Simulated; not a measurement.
## Stack of honeycomb AlN under 2H-WSSe, upper layer turned by 180° in a perpendicular field

What dipole does a perpendicular field induce in the stack of honeycomb AlN under 2H-WSSe, upper layer turned by 180°, and does the gap follow? A positive field points along +c.

Program: an electronic-structure code. Level of theory: plane-wave DFT, PBE-D3(BJ), built-in PAW. Results are calculated unless marked as measured.

Most raw output is cut from this account.

## (1) Starting point

The cell holds 5 atoms: 1 N, 1 Al, 1 Se, 1 W and 1 S. Cell: a = 3.190 Å, b = 3.190 Å, c = 44.555 Å, α = 90.0°, β = 90.0°, γ = 120.0°. Regions: layer 1: honeycomb AlN, 2 atoms (1 N and 1 Al); layer 2: 2H-WSSe, 3 atoms (1 Se, 1 W and 1 S). Vacuum lies along c.

## (2) Relaxing the slab

The starting cell is a guess, so the in-plane lattice and the atoms are relaxed first, with the slab cut off from its images along the normal.

The input, input.yaml:

```yaml
crystal:
  lattice:
    - [3.19, 0.0, 0.0]
    - [-1.595, 2.7626210381, 0.0]
    - [0.0, 0.0, 44.5548128075]
  atoms:
    - { symbol: "N", position: [0.6666666667, 0.3333333333, 0.4241965976] }
    - { symbol: Al, position: [0.3333333333, 0.6666666667, 0.4241965976] }
    - { symbol: Se, position: [0.0, 0.0, 0.4948960305] }
    - { symbol: W, position: [0.3333333333, 0.6666666667, 0.537780734] }
    - { symbol: S, position: [0.0, 0.0, 0.5758034024] }
  periodic: [true, true, false]
kpoints:
  mp_grid: { grid: [12, 12, 1] }
hamiltonian:
  xc: pbe
  dispersion: d3bj
scf:
  occupations: { method: fermi_dirac, width: 0.05 }
  convergence: { dr2_threshold: 1.0e-09 }
relax:
  f_tol: 0.004
  max_steps: 90
  cell: {}
output:
  write_potential: true
  write_density: true
  volumetric_format: npy
```

Launch:

```sh
> dft run input.yaml --threads 2 --pin off --max-ram 4096MiB --backend cpu --events-out ev --progress --plain --runs-dir out
```

It took 3.6 min on 2 threads of Intel Xeon at 2.50GHz (Skylake/Cascade Lake), shared host; peak memory 0.73 GiB; 6.9 min of CPU time.

Step by step:

| step | energy less that of the first step (eV) | largest force component (eV/Å) | volume (Å³) |
| --- | --- | --- | --- |
| 1 | 0.0000 | 2.4841 | 392.65 |
| 2 | -0.3954 | 1.0304 | 389.75 |
| 3 | -0.4127 | 0.2389 | 387.98 |
| 4 | -0.4238 | 0.0885 | 387.96 |
| 5 | -0.4267 | 0.0910 | 387.58 |
| 6 | -0.4271 | 0.0101 | 387.16 |
| 7 | -0.4271 | 0.0033 | 387.27 |
| 8* | -0.4261 | 0.0034 | 387.27 |

Relaxation steps marked * repeat the geometry before them on a plane-wave basis chosen anew for their cell, so energy and pressure can jump there.

The run keeps the 6 symmetry operations that it works with, so distortions that break them were not tested.

| cell as run | before | after | change |
| --- | --- | --- | --- |
| a (Å) | 3.190 | 3.168 | -0.7 % |
| b (Å) | 3.190 | 3.168 | -0.7 % |

The atoms that moved most (Å, along periodic axes as changes of fractional coordinates times the final cell, across vacuum about the mean position):

| atom | dx | dy | dz | length |
| --- | --- | --- | --- | --- |
| S5 | 0.000 | 0.000 | -0.190 | 0.190 |
| Se3 | 0.000 | 0.000 | 0.115 | 0.115 |
| Al2 | 0.000 | 0.000 | 0.074 | 0.074 |
| N1 | 0.000 | 0.000 | 0.058 | 0.058 |
| W4 | 0.000 | 0.000 | -0.058 | 0.058 |

The relaxed structure:

```xyz
5
Lattice="3.1681 0.0000 0.0000 -1.5840 2.7436 0.0000 0.0000 0.0000 44.5548" Properties=species:S:1:pos:R:3
N     1.5840    0.9145   18.9584
Al    0.0000    1.8291   18.9744
Se    0.0000    0.0000   22.1652
W     0.0000    1.8291   23.9025
S     0.0000    0.0000   25.4651
```

The lattice constant a goes from 3.190 to 3.168 Å.

## (3) Single point, field 0, start network

A sawtooth potential applies the field, turning back in the middle of the vacuum. With the dipole correction the typed value is the field outside the slab. The induced dipole is small, so the SCF threshold is tight.

The cell differs from the one that the last finished run ended in (c 44.555 → 24.507 Å).

The input, input.yaml:

```yaml
crystal:
  lattice:
    - [3.1680756811, 0.0, 0.0]
    - [-1.5840378405, 2.7436340209, 0.0]
    - [0.0, 0.0, 24.5067017976]
  atoms:
    - { symbol: "N", position: [0.6666666667, 0.3333333333, 0.3672464812] }
    - { symbol: Al, position: [0.3333333333, 0.6666666667, 0.3679017756] }
    - { symbol: Se, position: [0.0, 0.0, 0.4981025126] }
    - { symbol: W, position: [0.3333333333, 0.6666666667, 0.5689918694] }
    - { symbol: S, position: [0.0, 0.0, 0.6327535188] }
kpoints:
  mp_grid: { grid: [18, 18, 1] }
  band_path:
    path: [[0, 0, 0], [0.5, 0, 0], [0.33333333, 0.33333333, 0], [0, 0, 0]]
    npoints: 16
hamiltonian:
  xc: pbe
  dispersion: d3bj
scf:
  occupations: { method: fermi_dirac, width: 0.02585 }
  convergence: { dr2_threshold: 1.0e-10 }
efield:
  axis: 3
  dipole_correction: true
  ramp_position: 0.97
  ramp_width: 0.06
  amplitude: 0
output:
  dos: { projected: true, e_range: [-6, 5] }
  write_potential: true
  write_density: true
  volumetric_format: npy
  elf: true
```

Elapsed: 46 s, on 2 threads; peak memory 0.62 GiB; 89 s of CPU time.

This step gave:

```yaml
gap_on_the_k_mesh: 1.686 eV
dipole_along_the_normal: -0.03943 e·Å
gap_along_the_path: 1.686 eV
smallest_direct_gap_along_the_path: 1.995 eV
step_between_the_vacuum_levels: 0.8208 eV
ionisation_energy_upper_face: 5.665 eV
electron_affinity_upper_face: 3.980 eV
ionisation_energy_lower_face: 4.844 eV
gap_the_smaller_of_path_and_mesh: 1.686 eV
```

Running mean over a fixed 2.6 Å (it still follows the layers) of the planar mean; the ramp of the sawtooth is left out. The electron's electrostatic potential energy less the Fermi level by z:

| z (Å) | electron's electrostatic potential energy less the Fermi level (eV) |
| --- | --- |
| 3.0 | 4.02 |
| 3.5 | 4.02 |
| 4.0 | 4.02 |
| 4.5 | 4.02 |
| 5.0 | 4.01 |
| 5.5 | 4.00 |
| 6.0 | 3.96 |
| 6.5 | 3.80 |
| 7.0 | 3.13 |
| 7.5 | 1.03 |
| 8.0 | -1.98 |
| 8.5 | -3.81 |
| 9.0 | -4.28 |
| 9.5 | -3.98 |
| 10.0 | -2.58 |
| 10.5 | -0.962 |
| 11.0 | -0.778 |
| 11.5 | -2.10 |
| 12.0 | -4.04 |
| 12.5 | -7.25 |
| 13.0 | -10.2 |
| 13.5 | -11.2 |
| 14.0 | -11.6 |
| 14.5 | -11.9 |
| 15.0 | -10.1 |
| 15.5 | -6.15 |
| 16.0 | -2.90 |
| 16.5 | -0.403 |
| 17.0 | 2.22 |
| 17.5 | 4.13 |
| 18.0 | 4.69 |
| 18.5 | 4.81 |
| 19.0 | 4.83 |
| 19.5 | 4.84 |
| 20.0 | 4.84 |
| 20.5 | 4.84 |
| 21.0 | 4.84 |
| 21.5 | 4.84 |

The density of states has structure finer than the step of the table below, so its rows give means over 0.2 eV, whole bins alone (the curve runs from -6 to 2.13 eV). Peaks (eV: height): -5.23: 11.3, -5.09: 7.78, -3.30: 7.02, -2.97: 7.06, -1.95: 8.16, -1.73: 7.47, -1.59: 7.56.

The density of states by energy, zero at the Fermi level of the run, which the smearing sets inside the gap; means over each step:

| energy (eV) | density of states (states/eV a cell) |
| --- | --- |
| -5.8 | 2.52 |
| -5.6 | 3.61 |
| -5.4 | 1.54 |
| -5.2 | 5.61 |
| -5.0 | 3.27 |
| -4.8 | 1.58 |
| -4.6 | 2.22 |
| -4.4 | 4.66 |
| -4.2 | 3.65 |
| -4.0 | 3.10 |
| -3.8 | 2.28 |
| -3.6 | 2.20 |
| -3.4 | 3.55 |
| -3.2 | 5.70 |
| -3.0 | 5.99 |
| -2.8 | 4.45 |
| -2.6 | 2.95 |
| -2.4 | 3.15 |
| -2.2 | 3.14 |
| -2.0 | 4.63 |
| -1.8 | 4.15 |
| -1.6 | 5.03 |
| -1.4 | 2.51 |
| -1.2 | 1.96 |
| -1.0 | 0.635 |
| -0.8 | 0.0892 |
| -0.6 | 0 |
| -0.4 | 0 |
| -0.2 | 0 |
| 0.0 | 0 |
| 0.2 | 0 |
| 0.4 | 0 |
| 0.6 | 0 |
| 0.8 | 0.154 |
| 1.0 | 2.25 |
| 1.2 | 2.16 |
| 1.4 | 2.39 |
| 1.6 | 1.56 |
| 1.8 | 4.02 |
| 2.0 | 3.98 |

Projected DOS per atom over height of the atomic layer and energy from the Fermi level. Layers: AlN Se W S from below.

Ten even steps from '_' (0.00 states/eV) to '@' (2.45 states/eV), each cell a mean:
```
__::@@::
__..++__
__::++..
____..__
________
________
________
________
____::__
__..**::
--::==::
----::::
::::--..
==--::--
--++==++
....::..
....----
..==--++
........
..====++
..::..::
::::....
```
Columns: height of the atomic layer (Å) from 9.01 to 15.5 (not evenly spaced); rows upwards: energy from the Fermi level (eV) from -5.96 to 2.05.

Electronic bands along the path, in eV, zero at the Fermi level of the run, which the smearing sets inside the gap:

| point | band 19 | band 20 | band 21 | band 22 | band 23 | band 24 | band 25 | band 26 |
| --- | --- | --- | --- | --- | --- | --- | --- | --- |
| Γ | -2.18 | -1.95 | -1.95 | -1.20 | 2.00 | 2.21 | 2.21 | 2.44 |
| halfway | -2.57 | -2.28 | -2.26 | -1.82 | 1.08 | 1.74 | 2.30 | 3.33 |
| M | -2.91 | -1.93 | -1.70 | -1.63 | 2.02 | 2.10 | 2.78 | 3.77 |
| halfway | -3.57 | -3.23 | -1.66 | -1.17 | 1.67 | 2.54 | 2.77 | 3.17 |
| K | -4.32 | -3.40 | -1.52 | -0.83 | 1.17 | 2.08 | 2.92 | 3.69 |
| halfway | -2.89 | -2.78 | -2.07 | -1.60 | 0.86 | 1.82 | 2.14 | 3.55 |
| Γ | -2.18 | -1.95 | -1.95 | -1.20 | 2.00 | 2.21 | 2.21 | 2.44 |

ELF in the ca plane at fractional y = 0.000, with atoms of Se and S within 0.2 Å of it. It is the smooth field of the valence electrons, not physical close to the nuclei.

Ten even steps from '0' (0.00) to '9' (0.95), each cell a mean:
```
00000000000000000000003897446632376349997410
00000000000000123333101688777632368889975200
00000000000001357777410256665322235666421000
00000000000012578998620001222123211211000000
00000000000012468888620023443223213433100000
00000000000001235665310478777422247888753100
00000000000000011111002788667632378679986310
00000000000000000000003897226632475029997520
```
Columns run along c (16.0 Å, from fractional 0.11 to 0.76 of the cell), rows up along a (3.2 Å). Atoms in or near the plane, at fractional coordinates: Se at (0.50, 0.00), S at (0.63, 0.00).

Electrostatic potential energy in the ca plane at fractional y = 0.000, with atoms of Se and S within 0.2 Å of it. With pseudopotentials it is smooth inside the atoms' cores, unlike the true potential.

Ten even steps from '0' (-26 eV) to '9' (6 eV), each cell a mean:
```
99999999999973454268873000279999999999999999
99999888899986222477776212689999999999999999
99998877889998767765457778899999999999999999
99998755789999988763246889999999999999999999
99998766789999888764346888999999999999999999
99999878899997534676667645899999999999999999
99999988999984232267774000489999999999999999
99999999999972465258872000179999999999999999
```
Columns run along c (16.0 Å, from fractional 0.27 to 0.93 of the cell; values clipped at the 3rd and 97th percentile), rows up along a (3.2 Å). Atoms in or near the plane, at fractional coordinates: Se at (0.50, 0.00), S at (0.63, 0.00).

Valence density in the ca plane at fractional y = 0.000, with atoms of Se and S within 0.2 Å of it. It is the smooth field of the valence electrons, not physical close to the nuclei.

Ten steps, logarithmic in the rise over the least value, from '0' (0 e/Å³) to '9' (33 e/Å³), each cell a mean:
```
00000000000013687321112323210000000000000000
00000000000001343211112232210000000000000000
00000111100000111111211111000000000000000000
00001122100000001112221100000000000000000000
00000122100000011112221110000000000000000000
00000111000001222211112222100000000000000000
00000000000012465311112333210000000000000000
00000000000013798421112212310000000000000000
```
Columns run along c (16.0 Å, from fractional 0.27 to 0.93 of the cell), rows up along a (3.2 Å). Atoms in or near the plane, at fractional coordinates: Se at (0.50, 0.00), S at (0.63, 0.00).

The gap is 1.69 eV, with the valence edge 5.67 eV and the conduction edge 3.98 eV under the upper vacuum level. Spin-orbit coupling, left out in this run, matters for the bands of elements this heavy.

## (4) Single point, field 0.1 V/Å

input.yaml, as its differences from that of step 3:

```diff
@@ -25,7 +25,6 @@
   dipole_correction: true
-  ramp_position: 0.97
-  ramp_width: 0.06
-  amplitude: 0
+  ramp_position: 0.949
+  ramp_width: 0.0961
+  amplitude: 0.1
 output:
-  dos: { projected: true, e_range: [-6, 5] }
   write_potential: true
@@ -33,2 +32 @@
   volumetric_format: npy
-  elf: true
```

It took 53 s on 2 threads; peak memory 0.59 GiB; 1.7 min of CPU time.

The dipole is -2.8e-4 e·Å, 0.0391 e·Å from its value without field, and the gap 1.688 eV.

## (5) Single point, field -0.1 V/Å

input.yaml, as its differences from that of step 4:

```diff
@@ -27,3 +27,3 @@
   ramp_width: 0.0961
-  amplitude: 0.1
+  amplitude: -0.1
 output:
```

Elapsed: 48 s, on 2 threads; peak memory 0.6 GiB.

The dipole is -0.0786 e·Å, -0.0392 e·Å from its value without field, and the gap 1.682 eV.

## (6) Response, atoms held

This step: plane-wave DFT, PBE-D3(BJ), built-in PAW; response to a field along the normal, atoms held.

The dipoles give the slope, and the difference of two potentials shows where the field is screened.

Numbers from this step:

```yaml
equivalent_conductor_thickness_p_eps_0ae: 8.152 Å
distance_between_the_outer_atoms: 6.507 Å
```

Table of dipole of the cell by applied field:

| applied field (V/Å) | dipole of the cell (e·Å) |
| --- | --- |
| -0.1000 | -0.0786 |
| 0.0000 | -0.0394 |
| 0.1000 | -2.8e-4 |

Local field over the applied field, running mean. From the potentials at -0.1 and 0.1 V/Å; running mean over 2.8 Å. The local field over applied field by z:

| z (Å) | local field over applied field |
| --- | --- |
| 4.5 | 0.997 |
| 5.0 | 0.991 |
| 5.5 | 0.975 |
| 6.0 | 0.937 |
| 6.5 | 0.855 |
| 7.0 | 0.715 |
| 7.5 | 0.548 |
| 8.0 | 0.390 |
| 8.5 | 0.250 |
| 9.0 | 0.174 |
| 9.5 | 0.172 |
| 10.0 | 0.208 |
| 10.5 | 0.225 |
| 11.0 | 0.227 |
| 11.5 | 0.201 |
| 12.0 | 0.143 |
| 12.5 | 0.0847 |
| 13.0 | 0.0508 |
| 13.5 | 0.0366 |
| 14.0 | 0.0371 |
| 14.5 | 0.0582 |
| 15.0 | 0.102 |
| 15.5 | 0.194 |
| 16.0 | 0.330 |
| 16.5 | 0.492 |
| 17.0 | 0.653 |
| 17.5 | 0.800 |
| 18.0 | 0.908 |
| 18.5 | 0.964 |
| 19.0 | 0.987 |
| 19.5 | 0.996 |
| 20.0 | 0.999 |

The induced electron density oscillates, so the rows of the table below give means over windows of 1 Å about each position, cut where the curve ends. Its maxima inside the range that stand out by 2 % of the span (Å: e/Å³ per V/Å): 7.9: 0.00394, 9.3: 8.6e-4, 11.3: 0.00205, 14.6: 4.3e-4, 15.7: -8.7e-4. Its minima: 8.8: -9.7e-4, 9.9: -0.00253, 13.2: -6.0e-4, 15.4: -0.00102, 16.5: -0.00365.

Electrons, planar mean, per unit field. The induced electron density by z; means over each step:

| z (Å) | induced electron density (e/Å³ per V/Å) |
| --- | --- |
| 5 | 3.9e-5 |
| 6 | 3.0e-4 |
| 7 | 0.00169 |
| 8 | 0.00321 |
| 9 | 1.9e-5 |
| 10 | -0.00188 |
| 11 | 0.00105 |
| 12 | 9.5e-4 |
| 13 | -1.3e-4 |
| 14 | 3.3e-5 |
| 15 | -3.0e-4 |
| 16 | -0.00214 |
| 17 | -0.00235 |
| 18 | -4.5e-4 |
| 19 | -5.6e-5 |
| 20 | -6.3e-6 |

The smaller of the gaps on the path and on the k-mesh, counted as 0 under 0.03 eV. The gap by applied field:

| applied field (V/Å) | gap (eV) |
| --- | --- |
| -0.1000 | 1.68 |
| 0.0000 | 1.69 |
| 0.1000 | 1.69 |

By hand: between -0.1 and 0.1 V/Å the dipole changes by 0.07831 e·Å, a slope of 0.3916 e·Å²/V. A perfect conductor of thickness t has p = ε₀AEt, so t = 180.95 × 0.3916 / 8.692 = 8.15 Å (e/ε₀ = 180.95 V·Å, A in Å²).

The induced dipole is that of a conductor 8.15 Å thick.

## (7) Summary of results

```yaml
gap_without_field: 1.69 eV
ionisation_energy_upper_face: 5.67 eV
electron_affinity_upper_face: 3.98 eV
step_between_the_vacuum_levels: 0.821 eV
equivalent_conductor_thickness_atoms_held: 8.15 Å
```

The induced dipole equals that of a perfect conductor 8.15 Å thick, while the outer atoms lie 6.51 Å apart; an out-of-plane ε follows only once a thickness t is chosen, by 1 − 1/ε = 8.15 Å / t. The two faces differ: the vacuum level above lies 0.82 eV higher than the one below. The gap stays within 0.01 eV of 1.69 eV over the fields run, up to 0.1 V/Å in size. Semilocal functionals give gaps that are too small, and excitons are not included. Spin-orbit coupling is left out, which matters for the bands of elements this heavy.

[Logs are printed without paths, hosts, clocks, repeated set-up lines and the standing remarks that a program may print on its own settings, such as how far it seeks lower states.]

[Hosts, paths, dates, database ids (printed as entryN), source tags and the programs' standing remarks are cut or masked in the printed files.]

[Maps of the electrostatic potential energy from the program leave out the sawtooth potential of an applied field or a dipole correction, so their vacuum need not be flat; planar profiles and work functions include it.]
